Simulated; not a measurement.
# 2H-TiI2 bilayer (2H stacking) in a perpendicular field, part 2 of 3

Aim: how the 2H-TiI2 bilayer (2H stacking) screens a field along its normal, and what the field does to its bands. A positive field points along +c.

Plane-wave DFT, PBE-D3(BJ), built-in PAW (the session's first sound run).

So far. Step 2 (Relaxation): The lattice constant a goes from 3.865 to 3.696 Å.

## (3) Atoms held, field 0, start network

A sawtooth potential applies the field, turning back in the middle of the vacuum. With the dipole correction the typed value is the field outside the slab. The induced dipole is small, so the SCF threshold is tight.

The cell differs from the one that the last finished run ended in (c 52.795 → 28.664 Å).

input.yaml

```yaml
crystal:
  lattice:
    - [3.6960555226, 0.0, 0.0]
    - [-1.8480277613, 3.2008779764, 0.0]
    - [0.0, 0.0, 28.6638965507]
  atoms:
    - { symbol: I, position: [0.3333333333, 0.6666666667, 0.3139838292] }
    - { symbol: Ti, position: [0.0, 0.0, 0.377130825] }
    - { symbol: I, position: [0.3333333333, 0.6666666667, 0.4401539547] }
    - { symbol: I, position: [0.0, 0.0, 0.5598460453] }
    - { symbol: Ti, position: [0.3333333333, 0.6666666667, 0.622869175] }
    - { symbol: I, position: [0.0, 0.0, 0.6860161708] }
kpoints:
  mp_grid: { grid: [12, 12, 1] }
  band_path:
    path: [[0, 0, 0], [0.5, 0, 0], [0.33333333, 0.33333333, 0], [0, 0, 0]]
    npoints: 16
hamiltonian:
  xc: pbe
  dispersion: d3bj
scf:
  occupations: { method: fermi_dirac, width: 0.02585 }
  convergence: { dr2_threshold: 1.0e-10 }
efield:
  axis: 3
  dipole_correction: true
  ramp_position: 0.97
  ramp_width: 0.06
  amplitude: 0
output:
  dos: { projected: true, e_range: [-6, 5] }
  bader: true
  write_potential: true
  write_density: true
  volumetric_format: npy
  elf: true
```

Command:

```console
$ dft run input.yaml --threads 4 --pin off --max-ram 6144MiB --backend cpu --events-out ev --progress --plain --runs-dir out
```

Numbers of over 12 decimals in the logs are rounded to 6 here.

The log of the run:

```text
[...]
Crystal: 6 atoms, lattice volume = 339.112 Å³
Basis set: ecut = 420 eV, 6635 PW (Γ)
Bands: 56, of which v1, the nominal top of the filled ones, is band 46 counted from 1 (45 counted from 0)
Symmetry: 6 space group operations
k-points: 19 of 144 (time reversal used)
[...]
SCF iter   1: F=—  HF=-35057.184859 eV  |F-HF|=—  |Δ(HF+E_count)|=         —  Δρ=2.79e-3  dr2=6.49e-2  ethr=1.77e-3  p=0.000 e·Å  D=1.54e-13 V/Å  ΔV_dip=-0.00 eV  dr2_dipole=3.27e-7  V_vac-E_F(+/−)=3.50/3.50 eV  ⟨swp⟩=12.6  Hψ=5271  notcnv=0
efield: sawtooth ramp at fractional position 0.9700 (set: `efield.ramp_position`, or a place that a band, a saddle search or an elastic batch's reference lends), width 0.0600; the density the first Hamiltonian is built on has a dipole p = 0.000 e·Å; the dipole correction subtracts the counter field D = 1.54e-13 V/Å, which shifts the + side's vacuum level by -0.00 eV against the − side's; the planar-averaged density in the ramp window peaks in size at 5.0e-6 e/Å³
[...]
SCF iter   2: F=—  HF=-35057.180099 eV  |F-HF|=—  |Δ(HF+E_count)|=   4.76e-3  Δρ=1.74e-3  dr2=1.03e-2  ethr=7.05e-5  p=0.000 e·Å  D=7.77e-5 V/Å  ΔV_dip=-0.00 eV  dr2_dipole=5.35e-7  V_vac-E_F(+/−)=3.40/3.40 eV  ⟨swp⟩=3.1  Hψ=1744  notcnv=0  defer=36
[...]
SCF iter  13: F=-35057.181664 eV  HF=-35057.181664 eV  |F-HF|=1.46e-10  |Δ(HF+E_count)|=  5.38e-10  Δρ=7.30e-8  dr2=2.29e-11  ethr=1.00e-12  p=0.000 e·Å  D=2.05e-7 V/Å  ΔV_dip=-0.00 eV  dr2_dipole=3.26e-13  V_vac-E_F(+/−)=3.32/3.32 eV  ⟨swp⟩=11.7  Hψ=3402  notcnv=0
SCF 1 converged in 13 iterations: F = -35057.181664 eV  dr2 = 2.29e-11
[...]
NSCF: frozen V_eff on 49 k-points
efield: sawtooth ramp at fractional position 0.9700 (kept from the solve that this one continues, or follows in the run), width 0.0600; the density the first Hamiltonian is built on has a dipole p = 0.000 e·Å; the dipole correction subtracts the counter field D = 2.05e-7 V/Å, which shifts the + side's vacuum level by -0.00 eV against the − side's; the planar-averaged density in the ramp window peaks in size at 3.9e-7 e/Å³
WARN: The output density's exchange-correlation potential varies sharply where the density is thin. Do not read a vacuum level from v_tot or v_xc, or from such a field of the output density. On a cell that repeats whose density bears no net charge and no dipole along the vacuum's axis use v_es (v_loc + v_h of the components); under efield.dipole_correction with no amplitude use v_es + v_field, which holds any externa [...]
SCF converged after 13 iterations
Free energy (F): -35057.181664 eV
[...]
Internal energy: -35057.181663 eV  (E = F + TS)
E sigma→0 (E₀):  -35057.181664 eV
Entropy (-TS):   -0.000001 eV (-0.000 meV/atom)
Fermi energy:    3.796199 eV
Dipole field:    D = 0.000001 V/Å  (p = 0.000001 e·Å, saw-weighted, corrected)
Work function:   Φ+ = 3.3249 eV   Φ− = 3.3249 eV
Levels:          The Fermi level and band energies are counted from a zero that moves with the ramp; work functions are not
[...]
--- Band table (eV; the first three rows and the last of 19) ---
  k-point 0: bands = [... 42 lower, 1.4269, 1.4269, 3.1355, 3.3526, 4.5200, 4.5200, 4.5339, 4.5339, ... 6 higher]
  k-point 1: bands = [... 42 lower, 1.2483, 1.3054, 3.1434, 3.3106, 4.4676, 4.4701, 4.4731, 4.5237, ... 6 higher]
  k-point 2: bands = [... 42 lower, 0.9522, 1.0123, 3.1094, 3.1597, 4.2580, 4.3790, 4.4464, 4.4531, ... 6 higher]
  k-point 18: bands = [... 42 lower, 0.2486, 0.2486, 3.4700, 3.5439, 4.2812, 4.2812, 4.5369, 4.8358, ... 6 higher]
--- Bader charges: 6 sites ---
  site symbol  charge [e]  shift [e]
     0      I     -0.5954     0.0009
     1     Ti      1.1915     0.0018
     2      I     -0.5961     0.0009
     3      I     -0.5961     0.0009
     4     Ti      1.1915     0.0018
     5      I     -0.5954     0.0009
  estimated error of the sums over rays = 4.4e-4 e
```

The job ended after 23 s (4 threads of Intel Xeon Platinum 8488C (Sapphire Rapids), shared host; peak memory 1.1 GiB).

Numbers from this step:

| Quantity | Value |
| --- | --- |
| dipole along the normal | 1.49e-6 e·Å |
| gap along the path | 0.5361 eV |
| smallest direct gap along the path | 0.7373 eV |
| ionisation energy, upper face | 3.577 eV |
| electron affinity, upper face | 3.041 eV |
| gap, the smaller of path and mesh | 0.5361 eV |

Running mean over a fixed 2.5 Å (it still follows the layers) of the planar mean; the ramp of the sawtooth is left out. The electron's electrostatic potential energy less the Fermi level by z:

```csv
z (Å),electron's electrostatic potential energy less the Fermi level (eV)
4,3.32
5,3.32
6,3.27
7,2.32
8,-0.706
9,-3.81
10,-5.85
11,-6.00
12,-5.44
13,-2.77
14,-0.435
15,-0.897
16,-3.71
17,-5.84
18,-5.99
19,-5.48
20,-2.85
21,0.315
22,2.94
23,3.30
24,3.32
25,3.32
```

The density of states has structure finer than the step of the table below, so its rows give means over 0.2 eV, whole bins alone (the curve runs from -6 to 2.27 eV). Peaks (eV: height): -5.20: 11.2, -3.63: 24.7, -3.52: 21.1, 0.67: 27.6, 0.73: 34.9, 0.78: 26.3, 1.06: 16.8.

Density of states against energy, zero at the Fermi level of the run, which the smearing sets inside the gap; means over each step:

```csv
energy (eV),density of states (states/eV a cell)
-5.8,7.09
-5.6,2.81
-5.4,6.97
-5.2,8.08
-5.0,3.15
-4.8,3.75
-4.6,3.78
-4.4,4.78
-4.2,4.41
-4.0,6.30
-3.8,5.99
-3.6,14.6
-3.4,11.3
-3.2,6.38
-3.0,4.27
-2.8,2.01
-2.6,1.28
-2.4,0.363
-2.2,0
-2.0,0
-1.8,0
-1.6,0
-1.4,0
-1.2,0.889
-1.0,4.43
-0.8,7.92
-0.6,4.86
-0.4,1.53
-0.2,0.0456
0.0,0
0.2,0.0787
0.4,4.18
0.6,15.5
0.8,22.0
1.0,13.2
1.2,8.44
1.4,8.08
1.6,5.98
1.8,2.83
2.0,0
```

Projected DOS per atom over height of the atomic layer and energy from the Fermi level. Layers: I Ti I I Ti I from below.

Ten even steps from '0' (0.0 states/eV) to '9' (6.4 states/eV), each cell a mean:
```
000000
020020
040040
090090
090090
000000
000000
020020
030030
000000
000000
000000
000000
000000
202202
314413
201102
101101
101101
101101
101101
201102
```
Columns: height of the atomic layer (Å) from 9 to 19.7 (not evenly spaced); rows upwards: energy from the Fermi level (eV) from -5.96 to 2.23.

The electronic bands at the labelled points (eV, zero at the Fermi level of the run, which the smearing sets inside the gap):

```csv
point,band 43,band 44,band 45,band 46,band 47,band 48,band 49,band 50
Γ,-2.37,-2.37,-0.66,-0.44,0.72,0.72,0.74,0.74
halfway,-3.09,-3.03,-0.88,-0.83,0.44,0.61,0.64,0.69
M,-3.36,-3.24,-1.22,-1.12,0.84,0.85,0.90,0.98
halfway,-3.60,-3.52,-0.74,-0.65,0.71,0.72,0.94,1.06
K,-3.55,-3.55,-0.33,-0.25,0.48,0.48,0.74,1.04
halfway,-3.44,-3.31,-0.78,-0.75,0.28,0.50,0.71,0.77
Γ,-2.37,-2.37,-0.66,-0.44,0.72,0.72,0.74,0.74
```

Electrostatic potential energy in the ca plane at fractional y = 0.667, with atoms of I and Ti within 0.2 Å of it. With pseudopotentials it is smooth inside the atoms' cores, unlike the true potential.

Ten even steps from '0' (-18 eV) to '9' (7 eV), each cell a mean:
```
99999999999999999998888766788888999997545788
99999999999999999999988765678999999987534689
99999999999999999988888766788888999998655788
99999999999999999864357777776435799998877776
99999999999999998611104788851111489999988741
99999999999999998317831688721783169999998610
99999999999999997239960588712996069999998610
99999999999999998316721688731672179999998620
99999999999999998620014788862001589999888751
99999999999999999875567777776556899998777776
```
Columns run along c (16.0 Å, from fractional 0.07 to 0.62 of the cell; values clipped at the 3rd and 97th percentile), rows up along a (3.7 Å). Atoms in or near the plane, at fractional coordinates: I at (0.31, 0.33), I at (0.44, 0.33), Ti at (0.62, 0.33).

Valence density in the ca plane at fractional y = 0.667, with atoms of I and Ti within 0.2 Å of it. It is the smooth field of the valence electrons, not physical close to the nuclei.

Ten steps, logarithmic in the rise over the least value, from '0' (0 e/Å³) to '9' (16 e/Å³), each cell a mean:
```
00000000000000000011111111111111000011222211
00000000000000000001111112111110000011233211
00000000000000000011111111111111000011222211
00000000000000000123322111122332110001122111
00000000000000001245643211124564310000111124
00000000000000001368974211236897421000011147
00000000000000002379984211237998421000001257
00000000000000001358863211235886321000011136
00000000000000001234543211123454210000111123
00000000000000000122222111112222100001122211
```
Columns run along c (16.0 Å, from fractional 0.07 to 0.62 of the cell), rows up along a (3.7 Å). Atoms in or near the plane, at fractional coordinates: I at (0.31, 0.33), I at (0.44, 0.33), Ti at (0.62, 0.33).

ELF in the ca plane at fractional y = 0.667, with atoms of I and Ti within 0.2 Å of it. It is the smooth field of the valence electrons, not physical close to the nuclei.

Values, 6 rows by 16 columns, each cell a mean:
```
0.00 0.00 0.00 0.00 0.00 0.03 0.17 0.29 0.13 0.13 0.26 0.22 0.07 0.61 0.66 0.49
0.00 0.00 0.00 0.00 0.01 0.09 0.35 0.46 0.20 0.14 0.42 0.39 0.10 0.56 0.67 0.43
0.00 0.00 0.00 0.00 0.05 0.46 0.72 0.60 0.48 0.31 0.62 0.66 0.34 0.23 0.47 0.23
0.00 0.00 0.00 0.00 0.11 0.64 0.64 0.31 0.49 0.36 0.40 0.48 0.51 0.04 0.16 0.41
0.00 0.00 0.00 0.00 0.10 0.61 0.67 0.37 0.51 0.37 0.45 0.53 0.48 0.07 0.22 0.35
0.00 0.00 0.00 0.00 0.03 0.34 0.69 0.65 0.42 0.25 0.65 0.67 0.25 0.35 0.58 0.26
```
Columns run along c (16.0 Å, from fractional 0.07 to 0.62 of the cell), rows up along a (3.7 Å). Atoms in or near the plane, at fractional coordinates: I at (0.31, 0.33), I at (0.44, 0.33), Ti at (0.62, 0.33).

The gap is 0.54 eV, with the valence edge 3.58 eV and the conduction edge 3.04 eV under the upper vacuum level. Spin-orbit coupling, left out in this run, matters for the bands of elements this heavy.

## (4) Single point, field 0.03 V/Å

Changes to input.yaml since step 3:

```diff
@@ -28,6 +28,4 @@
   ramp_width: 0.06
-  amplitude: 0
+  amplitude: 0.03
 output:
-  dos: { projected: true, e_range: [-6, 5] }
-  bader: true
   write_potential: true
@@ -35,2 +33 @@
   volumetric_format: npy
-  elf: true
```

The log of the run:

```text
[...]
Crystal: 6 atoms, lattice volume = 339.112 Å³
Basis set: ecut = 420 eV, 6635 PW (Γ)
Bands: 56, of which v1, the nominal top of the filled ones, is band 46 counted from 1 (45 counted from 0)
Symmetry: 6 space group operations
k-points: 19 of 144 (time reversal used)
[...]
k-point 0: bands = [... 42 lower, 1.4313, 1.4313, 3.1344, 3.3536, 4.5112, 4.5112, 4.5407, 4.5407, ... 6 higher]
  k-point 1: bands = [... 42 lower, 1.2443, 1.3094, 3.1420, 3.3120, 4.4538, 4.4659, 4.4876, 4.5206, ... 6 higher]
  k-point 2: bands = [... 42 lower, 0.9495, 1.0158, 3.1051, 3.1639, 4.2564, 4.3784, 4.4473, 4.4496, ... 6 higher]
  k-point 18: bands = [... 42 lower, 0.2332, 0.2640, 3.4670, 3.5469, 4.2660, 4.2964, 4.5361, 4.8365, ... 6 higher]
[key lines of the parts left out:]
SCF converged after 14 iterations
Free energy (F): -35057.182017 eV
Fermi energy:    3.797013 eV
Dipole field:    D = 0.012537 V/Å  (p = 0.023495 e·Å, saw-weighted, corrected)
```

It took 14 s on 4 threads; peak memory 1 GiB; 54 s of CPU time.

The dipole is 0.0235 e·Å, and the gap 0.532 eV.

## (5) Single point, field -0.03 V/Å

Changes to input.yaml since step 4:

```diff
@@ -28,3 +28,3 @@
   ramp_width: 0.06
-  amplitude: 0.03
+  amplitude: -0.03
 output:
```

The log of the run:

```text
[...]
Crystal: 6 atoms, lattice volume = 339.112 Å³
Basis set: ecut = 420 eV, 6635 PW (Γ)
Bands: 56, of which v1, the nominal top of the filled ones, is band 46 counted from 1 (45 counted from 0)
Symmetry: 6 space group operations
k-points: 19 of 144 (time reversal used)
[...]
k-point 0: bands = [... 42 lower, 1.4313, 1.4313, 3.1344, 3.3536, 4.5112, 4.5112, 4.5407, 4.5407, ... 6 higher]
  k-point 1: bands = [... 42 lower, 1.2443, 1.3094, 3.1420, 3.3120, 4.4538, 4.4659, 4.4876, 4.5206, ... 6 higher]
  k-point 2: bands = [... 42 lower, 0.9495, 1.0158, 3.1051, 3.1639, 4.2564, 4.3784, 4.4473, 4.4496, ... 6 higher]
  k-point 18: bands = [... 42 lower, 0.2332, 0.2640, 3.4670, 3.5469, 4.2660, 4.2964, 4.5361, 4.8365, ... 6 higher]
[key lines of the parts left out:]
SCF converged after 14 iterations
Free energy (F): -35057.182017 eV
Fermi energy:    3.797013 eV
Dipole field:    D = -0.012537 V/Å  (p = -0.023494 e·Å, saw-weighted, corrected)
```

Elapsed: 14 s, on 4 threads; peak memory 1 GiB.

The dipole is -0.0235 e·Å, and the gap 0.532 eV.

## (6) Single point, field 0.15 V/Å

Changes to input.yaml since step 5:

```diff
@@ -26,5 +26,5 @@
   dipole_correction: true
-  ramp_position: 0.97
-  ramp_width: 0.06
-  amplitude: -0.03
+  ramp_position: 0.9683
+  ramp_width: 0.0635
+  amplitude: 0.15
 output:
```

The log of the run:

```text
[...]
Crystal: 6 atoms, lattice volume = 339.112 Å³
Basis set: ecut = 420 eV, 6635 PW (Γ)
Bands: 56, of which v1, the nominal top of the filled ones, is band 46 counted from 1 (45 counted from 0)
Symmetry: 6 space group operations
k-points: 19 of 144 (time reversal used)
[...]
k-point 0: bands = [... 42 lower, 1.4825, 1.4825, 3.1094, 3.3761, 4.4520, 4.4520, 4.5167, 4.5167, ... 6 higher]
  k-point 1: bands = [... 42 lower, 1.1940, 1.3592, 3.1123, 3.3391, 4.3858, 4.4202, 4.4749, 4.5421, ... 6 higher]
  k-point 2: bands = [... 42 lower, 0.9302, 1.0643, 3.0533, 3.2131, 4.2234, 4.3596, 4.4016, 4.4707, ... 6 higher]
  k-point 18: bands = [... 42 lower, 0.1713, 0.3247, 3.4217, 3.5895, 4.2042, 4.3558, 4.5179, 4.8520, ... 6 higher]
[key lines of the parts left out:]
SCF converged after 15 iterations
Free energy (F): -35057.190477 eV
Fermi energy:    3.806463 eV
Dipole field:    D = 0.062722 V/Å  (p = 0.117545 e·Å, saw-weighted, corrected)
```

Wall time 15 s (4 threads); peak memory 1 GiB.

The dipole is 0.118 e·Å, and the gap 0.468 eV.

## (7) Atoms held, field 0.25 V/Å

Changes to input.yaml since step 6:

```diff
@@ -28,3 +28,3 @@
   ramp_width: 0.0635
-  amplitude: 0.15
+  amplitude: 0.25
 output:
```

The log of the run:

```text
[...]
Crystal: 6 atoms, lattice volume = 339.112 Å³
Basis set: ecut = 420 eV, 6635 PW (Γ)
Bands: 56, of which v1, the nominal top of the filled ones, is band 46 counted from 1 (45 counted from 0)
Symmetry: 6 space group operations
k-points: 19 of 144 (time reversal used)
[...]
k-point 0: bands = [... 42 lower, 1.5305, 1.5305, 3.0726, 3.4084, 4.4003, 4.4003, 4.4685, 4.4685, ... 6 higher]
  k-point 1: bands = [... 42 lower, 1.2208, 1.4071, 3.0716, 3.3750, 4.3285, 4.3742, 4.4259, 4.4924, ... 6 higher]
  k-point 2: bands = [... 42 lower, 0.9515, 1.1138, 3.0031, 3.2586, 4.1784, 4.3268, 4.3524, 4.5064, ... 6 higher]
  k-point 18: bands = [... 42 lower, 0.1203, 0.3739, 3.3735, 3.6329, 4.1526, 4.4031, 4.4890, 4.8762, ... 6 higher]
[key lines of the parts left out:]
SCF converged after 14 iterations
Free energy (F): -35057.206158 eV
Fermi energy:    3.810831 eV
Dipole field:    D = 0.104643 V/Å  (p = 0.196106 e·Å, saw-weighted, corrected)
```

Elapsed: 15 s, on 4 threads; peak memory 1 GiB; 57 s of CPU time.

The dipole is 0.196 e·Å, and the gap 0.390 eV.

## (8) Atoms held, field -0.25 V/Å

Changes to input.yaml since step 7:

```diff
@@ -28,4 +28,6 @@
   ramp_width: 0.0635
-  amplitude: 0.25
+  amplitude: -0.25
 output:
+  dos: { projected: true, e_range: [-6, 5] }
+  bader: true
   write_potential: true
@@ -33 +35,2 @@
   volumetric_format: npy
+  elf: true
```

The log of the run:

```text
[...]
Crystal: 6 atoms, lattice volume = 339.112 Å³
Basis set: ecut = 420 eV, 6635 PW (Γ)
Bands: 56, of which v1, the nominal top of the filled ones, is band 46 counted from 1 (45 counted from 0)
Symmetry: 6 space group operations
k-points: 19 of 144 (time reversal used)
[...]
k-point 18: bands = [... 42 lower, 0.1207, 0.3744, 3.3739, 3.6333, 4.1530, 4.4035, 4.4894, 4.8766, ... 6 higher]
--- Bader charges: 6 sites ---
  site symbol  charge [e]  shift [e]
     0      I     -0.5830     0.0009
     1     Ti      1.1924     0.0018
     2      I     -0.6026     0.0009
     3      I     -0.5897     0.0009
     4     Ti      1.1907     0.0018
     5      I     -0.6079     0.0009
  estimated error of the sums over rays = 5.2e-4 e
[key lines of the parts left out:]
SCF converged after 15 iterations
Free energy (F): -35057.206157 eV
Fermi energy:    3.811251 eV
Dipole field:    D = -0.104647 V/Å  (p = -0.196113 e·Å, saw-weighted, corrected)
```

It took 22 s on 4 threads; peak memory 1.1 GiB; 88 s of CPU time.

The dipole is -0.196 e·Å, and the gap 0.390 eV.

## (9) Response, atoms held

This step: plane-wave DFT, PBE-D3(BJ), built-in PAW; response to a field along the normal, atoms held.

The dipoles give the slope, and the difference of two potentials shows where the field is screened.

Numbers from this step:

* equivalent conductor thickness p/(ε₀AE): 11.98 Å
* distance between the outer atoms: 10.66 Å

Table of dipole of the cell by applied field:

```csv
applied field (V/Å),dipole of the cell (e·Å)
-0.250,-0.196
-0.030,-0.0235
0.000,1.5e-6
0.030,0.0235
0.150,0.118
0.250,0.196
```

Local field over the applied field, running mean. From the potentials at -0.03 and 0.03 V/Å; running mean over 2.5 Å. The local field over applied field by z:

```csv
z (Å),local field over applied field
5,0.992
6,0.948
7,0.749
8,0.409
9,0.129
10,0.0768
11,0.0801
12,0.0684
13,0.154
14,0.287
15,0.257
16,0.107
17,0.0700
18,0.0805
19,0.0796
20,0.198
21,0.528
22,0.840
23,0.972
24,0.996
```

Electrons, planar mean, per unit field. Induced electron density against z:

```csv
z (Å),induced electron density (e/Å³ per V/Å)
5,3.5e-5
6,2.5e-4
7,0.00152
8,0.00318
9,9.7e-4
10,-0.00122
11,2.3e-4
12,1.2e-4
13,-0.00100
14,-0.00136
15,0.00204
16,9.0e-4
17,-9.2e-4
18,-1.9e-4
19,2.8e-4
20,-0.00117
21,-0.00329
22,-8.6e-4
23,-1.3e-4
24,-1.8e-5
```

The smaller of the gaps on the path and on the k-mesh, counted as 0 under 0.03 eV. Gap against applied field:

```csv
applied field (V/Å),gap (eV)
-0.250,0.390
-0.030,0.532
0.000,0.536
0.030,0.532
0.150,0.468
0.250,0.390
```

By hand: between -0.03 and 0.03 V/Å the dipole changes by 0.04699 e·Å, a slope of 0.7832 e·Å²/V. A perfect conductor of thickness t has p = ε₀AEt, so t = 180.95 × 0.7832 / 11.831 = 11.98 Å (e/ε₀ = 180.95 V·Å, A in Å²).

The induced dipole is that of a conductor 11.98 Å thick.

[end of part 2 of 3]

[Logs are printed without paths, hosts, clocks, repeated set-up lines and the standing remarks that a program may print on its own settings, such as how far it seeks lower states.]

[Hosts, paths, dates, database ids (printed as entryN), source tags and the programs' standing remarks are cut or masked in the printed files.]

[Maps of the electrostatic potential energy from the program leave out the sawtooth potential of an applied field or a dipole correction, so their vacuum need not be flat; planar profiles and work functions include it.]

[The density of states shown here was stored with 400 of the rows of the run's finer table, so its peaks can read low, often by over a quarter, or be missed, and its means over a window can be off by a tenth or more.]
